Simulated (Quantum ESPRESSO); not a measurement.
**HfO2 (Fm-3m): a volume series of phonon spectra**

Wanted: mode Grüneisen parameters of HfO2 and a free-energy fit over volumes.

Main program and level: Quantum ESPRESSO 7.5; DFT LDA, scalar-relativistic, plane waves, GBRV ultrasoft pseudopotentials.

### 1. Starting point

Symmetry: Fm-3m, No. 225, cubic system. Conventional cell: a = 5.115 Å, b = 5.115 Å, c = 5.115 Å, α = 90.00°, β = 90.00°, γ = 90.00°. Nearest to Hf lie 8 O at 2.21 Å. Nearest to O lie 4 Hf at 2.21 Å. Farther neighbours and most contacts between anions are not listed.

### 2. A first coarse run

Before spending time, one coarse run tells the gap and the pressure of the starting cell.

Contents of probe.in:

```
&control
   calculation = 'scf'
   prefix = 'x'
   outdir = './tmp'
   pseudo_dir = './pseudo'
   tprnfor = .true.
   tstress = .true.
   verbosity = 'high'
/
&system
   ibrav = 0
   nat = 3
   ntyp = 2
   ecutwfc = 45.0
   ecutrho = 270.0
   occupations = 'smearing'
   smearing = 'gaussian'
   degauss = 0.01
/
&electrons
   conv_thr = 1.0d-07
   mixing_beta = 0.7
   electron_maxstep = 100
/
ATOMIC_SPECIES
 Hf    178.4900  Hf.upf
 O      15.9990  O.upf
CELL_PARAMETERS angstrom
     0.000000000    2.557500000    2.557500000
     2.557500000    0.000000000    2.557500000
     2.557500000    2.557500000    0.000000000
ATOMIC_POSITIONS crystal
 Hf     0.000000000   0.000000000   0.000000000
 O      0.250000000   0.250000000   0.250000000
 O      0.750000000   0.750000000   0.750000000
K_POINTS automatic
 6 6 6 0 0 0
```

Command:

```console
OMP_NUM_THREADS=1 mpirun -n 8 pw.x -nk 8 -in probe.in > probe.out
```

The program printed:

```text
Program PWSCF v.7.5

     This program is part of the open-source Quantum ESPRESSO suite
     for quantum simulation of materials; please cite
         "P. Giannozzi et al., J. Phys.:Condens. Matter 21 395502 (2009);
         "P. Giannozzi et al., J. Phys.:Condens. Matter 29 465901 (2017);
         "P. Giannozzi et al., J. Chem. Phys. 152 154105 (2020);
     in publications or presentations arising from this work. More details at

     Message from routine setup:
     using ibrav=0 with symmetry is DISCOURAGED, use correct ibrav instead

     G-vector sticks info
     --------------------
     sticks:   dense  smooth     PW     G-vecs:    dense   smooth      PW
     Sum         859     583    187                16865     9257    1639

     Using Slab Decomposition

     bravais-lattice index     =            0
     lattice parameter (alat)  =       6.8349  a.u.
     unit-cell volume          =     225.7738 (a.u.)^3
     number of atoms/cell      =            3
     number of atomic types    =            2
     number of electrons       =        24.00
     number of Kohn-Sham states=           16
     kinetic-energy cutoff     =      45.0000  Ry
     charge density cutoff     =     270.0000  Ry
     scf convergence threshold =      1.0E-07
     mixing beta               =       0.7000
     number of iterations used =            8  plain     mixing
     Exchange-correlation= SLA  PZ   NOGX NOGC
                           (   1   1   0   0   0   0   0)

     celldm(1)=   6.834858  celldm(2)=   0.000000  celldm(3)=   0.000000
     celldm(4)=   0.000000  celldm(5)=   0.000000  celldm(6)=   0.000000

     crystal axes: (cart. coord. in units of alat)
               a(1) = (   0.000000   0.707107   0.707107 )
               a(2) = (   0.707107   0.000000   0.707107 )
               a(3) = (   0.707107   0.707107   0.000000 )

     reciprocal axes: (cart. coord. in units 2 pi/alat)
               b(1) = ( -0.707107  0.707107  0.707107 )
               b(2) = (  0.707107 -0.707107  0.707107 )
               b(3) = (  0.707107  0.707107 -0.707107 )

     PseudoPot. # 1 for Hf read from file:
     ./pseudo/Hf.upf
     Pseudo is Ultrasoft + core correction, Zval = 12.0
     Using radial grid of  921 points,  8 beta functions with:
                l(1) =   0
                l(2) =   0
                l(3) =   0
                l(4) =   1
                l(5) =   1
                l(6) =   2
                l(7) =   2
                l(8) =   3
     Q(r) pseudized with  6 coefficients,  rinner =    1.200   1.200   1.200
                                                       1.200   1.200   1.200
                                                       1.200

     PseudoPot. # 2 for O  read from file:
     ./pseudo/O.upf
     Pseudo is Ultrasoft + core correction, Zval =  6.0
     Using radial grid of  737 points,  5 beta functions with:
                l(1) =   0
                l(2) =   0
                l(3) =   1
                l(4) =   1
                l(5) =   2
     Q(r) pseudized with  8 coefficients,  rinner =    0.900   0.900   0.900
                                                       0.900   0.900

     atomic species   valence    mass     pseudopotential
     Hf               12.00   178.49000     Hf( 1.00)
     O                 6.00    15.99900     O ( 1.00)

     48 Sym. Ops., with inversion, found

                                    s                        frac. trans.

      isym =  1     identity

 cryst.   s( 1) = (     1          0          0      )
                  (     0          1          0      )
                  (     0          0          1      )

 cart.    s( 1) = (  1.0000000 -0.0000000  0.0000000 )
                  ( -0.0000000  1.0000000  0.0000000 )
                  ( -0.0000000  0.0000000  1.0000000 )

      isym =  2     180 deg rotation - cart. axis [0,0,1]

 cryst.   s( 2) = (     0          1         -1      )
                  (     1          0         -1      )
                  (     0          0         -1      )

 cart.    s( 2) = ( -1.0000000  0.0000000  0.0000000 )
                  (  0.0000000 -1.0000000  0.0000000 )
                  (  0.0000000 -0.0000000  1.0000000 )

      isym =  3     180 deg rotation - cart. axis [0,1,0]

 cryst.   s( 3) = (     0         -1          1      )
                  (     0         -1          0      )
                  (     1         -1          0      )

 cart.    s( 3) = ( -1.0000000 -0.0000000 -0.0000000 )
                  (  0.0000000  1.0000000 -0.0000000 )
                  (  0.0000000  0.0000000 -1.0000000 )

      isym =  4     180 deg rotation - cart. axis [1,0,0]

 cryst.   s( 4) = (    -1          0          0      )
                  (    -1          0          1      )
                  (    -1          1          0      )

 cart.    s( 4) = (  1.0000000  0.0000000 -0.0000000 )
                  ( -0.0000000 -1.0000000 -0.0000000 )
                  ( -0.0000000 -0.0000000 -1.0000000 )

      isym =  5     180 deg rotation - cart. axis [1,1,0]

 cryst.   s( 5) = (    -1          0          1      )
[...]
cart.    s( 5) = ( -0.0000000  1.0000000 -0.0000000 )
[...]
isym =  6     180 deg rotation - cart. axis [1,-1,0]

 cryst.   s( 6) = (     0         -1          0      )
[...]
cart.    s( 6) = (  0.0000000 -1.0000000 -0.0000000 )
[...]
isym =  7      90 deg rotation - cart. axis [0,0,-1]

 cryst.   s( 7) = (     0          1          0      )
[...]
cart.    s( 7) = (  0.0000000  1.0000000  0.0000000 )
[...]
isym =  8      90 deg rotation - cart. axis [0,0,1]

 cryst.   s( 8) = (     1          0         -1      )
[...]
cart.    s( 8) = ( -0.0000000 -1.0000000  0.0000000 )
[...]
isym =  9     180 deg rotation - cart. axis [1,0,1]

 cryst.   s( 9) = (    -1          1          0      )
[...]
cart.    s( 9) = (  0.0000000  0.0000000  1.0000000 )
[...]
isym = 10     180 deg rotation - cart. axis [-1,0,1]

 cryst.   s(10) = (     0          0         -1      )
[...]
cart.    s(10) = ( -0.0000000  0.0000000 -1.0000000 )
[...]
isym = 11      90 deg rotation - cart. axis [0,1,0]

 cryst.   s(11) = (     0          0          1      )
[...]
cart.    s(11) = ( -0.0000000 -0.0000000  1.0000000 )
[...]
isym = 12      90 deg rotation - cart. axis [0,-1,0]

[...]
1.0000   1.0000   1.0000   1.0000   0.0000   0.0000   0.0000   0.0000

          k =-0.3536-0.3536 0.3536 (  1158 PWs)   bands (ev):

   -49.4782 -18.3920 -18.0439 -18.0439  -5.4288  -4.3753   7.3913   7.3913
     8.5780   8.9188   9.8082   9.8082  16.0077  16.0077  18.3749  20.3221

     occupation numbers
     1.0000   1.0000   1.0000   1.0000   1.0000   1.0000   1.0000   1.0000
     1.0000   1.0000   1.0000   1.0000   0.0000   0.0000   0.0000   0.0000

          k = 0.2357 0.0000-0.0000 (  1162 PWs)   bands (ev):

[...]
occupation numbers
[...]
k = 0.3536 0.1179-0.1179 (  1151 PWs)   bands (ev):

[...]
occupation numbers
[...]
k =-0.2357-0.4714 0.4714 (  1153 PWs)   bands (ev):

[...]
occupation numbers
[...]
k =-0.1179-0.3536 0.3536 (  1144 PWs)   bands (ev):

[...]
occupation numbers
[...]
k = 0.0000-0.2357 0.2357 (  1147 PWs)   bands (ev):

[...]
occupation numbers
[...]
k = 0.4714 0.0000-0.0000 (  1150 PWs)   bands (ev):

[...]
occupation numbers
[...]
k =-0.1179-0.5893 0.5893 (  1149 PWs)   bands (ev):

[...]
occupation numbers
[...]
k =-0.0000-0.4714 0.4714 (  1141 PWs)   bands (ev):

[...]
occupation numbers
[...]
k =-0.7071 0.0000 0.0000 (  1162 PWs)   bands (ev):

[...]
occupation numbers
[...]
k =-0.2357-0.4714 0.7071 (  1151 PWs)   bands (ev):

[...]
occupation numbers
[...]
k =-0.1179-0.3536 0.5893 (  1152 PWs)   bands (ev):

   -49.4751 -18.3057 -18.2111 -18.0879  -4.9082  -4.6419   6.7088   6.7600
     8.5412   9.2586  10.4063  10.8605  16.0659  16.4871  18.4311  18.9950

     occupation numbers
     1.0000   1.0000   1.0000   1.0000   1.0000   1.0000   1.0000   1.0000
     1.0000   1.0000   1.0000   1.0000   0.0000   0.0000   0.0000   0.0000

          k =-0.7071 0.2357 0.0000 (  1154 PWs)   bands (ev):

   -49.4741 -18.3393 -18.1894 -18.1138  -4.8179  -4.6403   5.8057   7.2659
     8.6298   9.5898  10.2174  11.4755  15.8523  16.7209  18.2084  18.8631

     occupation numbers
     1.0000   1.0000   1.0000   1.0000   1.0000   1.0000   1.0000   1.0000
     1.0000   1.0000   1.0000   1.0000   0.0000   0.0000   0.0000   0.0000

     the Fermi energy is    13.8366 ev

!    total energy              =    -223.64865256 Ry
     estimated scf accuracy    <          6.7E-09 Ry
     smearing contrib. (-TS)   =      -0.00000000 Ry
     internal energy E=F+TS    =    -223.64865256 Ry

     The total energy is F=E-TS. E is the sum of the following terms:
     one-electron contribution =     -27.25254094 Ry
     hartree contribution      =      27.84433987 Ry
     xc contribution           =     -89.77372526 Ry
     ewald contribution        =    -134.46672623 Ry

     convergence has been achieved in  10 iterations

     negative rho (up, down):  1.168E-01 0.000E+00

     Forces acting on atoms (cartesian axes, Ry/au):

     atom    1 type  1   force =    -0.00000000    0.00000000    0.00000000
     atom    2 type  2   force =    -0.00000000    0.00000000   -0.00000000
     atom    3 type  2   force =     0.00000000   -0.00000000    0.00000000
     The non-local contrib.  to forces
     atom    1 type  1   force =     0.00000000    0.00000000    0.00000000
     atom    2 type  2   force =    -0.00000000   -0.00000000    0.00000000
     atom    3 type  2   force =    -0.00000000   -0.00000000    0.00000000
     The ionic contribution  to forces
     atom    1 type  1   force =    -0.00000000   -0.00000000   -0.00000000
     atom    2 type  2   force =    -0.00000000   -0.00000000   -0.00000000
     atom    3 type  2   force =     0.00000000    0.00000000   -0.00000000
     The local contribution  to forces
     atom    1 type  1   force =     0.00000000   -0.00000000   -0.00000000
     atom    2 type  2   force =     0.00000000    0.00000000    0.00000000
     atom    3 type  2   force =     0.00000000    0.00000000    0.00000000
     The core correction contribution to forces
     atom    1 type  1   force =     0.00000000    0.00000000    0.00000000
     atom    2 type  2   force =     0.00000000   -0.00000000    0.00000000
     atom    3 type  2   force =    -0.00000000    0.00000000    0.00000000
     The Hubbard contrib.    to forces
     atom    1 type  1   force =     0.00000000    0.00000000    0.00000000
     atom    2 type  2   force =     0.00000000    0.00000000    0.00000000
     atom    3 type  2   force =     0.00000000    0.00000000    0.00000000
     The SCF correction term to forces
     atom    1 type  1   force =    -0.00000000   -0.00000000   -0.00000000
     atom    2 type  2   force =     0.00000000   -0.00000000   -0.00000000
     atom    3 type  2   force =    -0.00000000    0.00000000    0.00000000

     Total force =     0.000000     Total SCF correction =     0.000000

     Computing stress (Cartesian axis) and pressure

     negative rho (up, down):  1.168E-01 0.000E+00
          total   stress  (Ry/bohr**3)                   (kbar)     P=     -184.38
  -0.00125342   0.00000000   0.00000000         -184.38        0.00        0.00
   0.00000000  -0.00125342   0.00000000            0.00     -184.38        0.00
   0.00000000   0.00000000  -0.00125342            0.00        0.00     -184.38

     kinetic stress (kbar)  27925.68     -0.00     -0.00
                               -0.00  27925.68     -0.00
                               -0.00     -0.00  27925.68

     local   stress (kbar)  11074.11     -0.00      0.00
                               -0.00  11074.11      0.00
                                0.00      0.00  11074.11

     nonloc. stress (kbar)  -7992.93      0.00     -0.00
                                0.00  -7992.93     -0.00
                               -0.00     -0.00  -7992.93

     hartree stress (kbar)   6047.42      0.00      0.00
                                0.00   6047.42      0.00
                                0.00      0.00   6047.42

     exc-cor stress (kbar)  34081.76      0.00      0.00
                                0.00  34081.76      0.00
                                0.00      0.00  34081.76

     corecor stress (kbar) -42116.06     -0.00     -0.00
                               -0.00 -42116.06     -0.00
                               -0.00     -0.00 -42116.06

     ewald   stress (kbar) -29204.36      0.00      0.00
                                0.00 -29204.36      0.00
                                0.00      0.00 -29204.36

     hubbard stress (kbar)      0.00      0.00      0.00
                                0.00      0.00      0.00
[...]
DFT-D   stress (kbar)      0.00      0.00      0.00
[...]
XDM     stress (kbar)      0.00      0.00      0.00
[...]
dft-nl  stress (kbar)      0.00      0.00      0.00
                                0.00      0.00      0.00
                                0.00      0.00      0.00

     TS-vdW  stress (kbar)      0.00      0.00      0.00
                                0.00      0.00      0.00
                                0.00      0.00      0.00

     MDB     stress (kbar)      0.00      0.00      0.00
                                0.00      0.00      0.00
                                0.00      0.00      0.00

     3D-RISM stress (kbar)      0.00      0.00      0.00
                                0.00      0.00      0.00
                                0.00      0.00      0.00

     Writing all to output data dir ./tmp/x.save/ :
     XML data file, charge density, pseudopotentials, collected wavefunctions

   JOB DONE.
```

The job ended after 2.5 s (8 MPI ranks of Arm Neoverse V1, shared host).

A gap read on the k-mesh alone can miss the band edges.

This step gave:

* volume per atom: 11.15 Å³
* pressure: -18.44 GPa
* gap on the k-mesh: 3.554 eV

The start is under -18 GPa at this level and looks like an insulator or semiconductor on this mesh.

[end of part 1 of 8]

[Logs are printed without paths, hosts, clocks, repeated set-up lines and the standing remarks that a program may print on its own settings, such as how far it seeks lower states.]

[Hosts, paths, dates, database ids (printed as entryN), source tags and the programs' standing remarks are cut or masked in the printed files.]

[A step with changed settings may run another functional than the one named; its input shows which.]

[Of the runs on displaced cells, only some may be shown.]
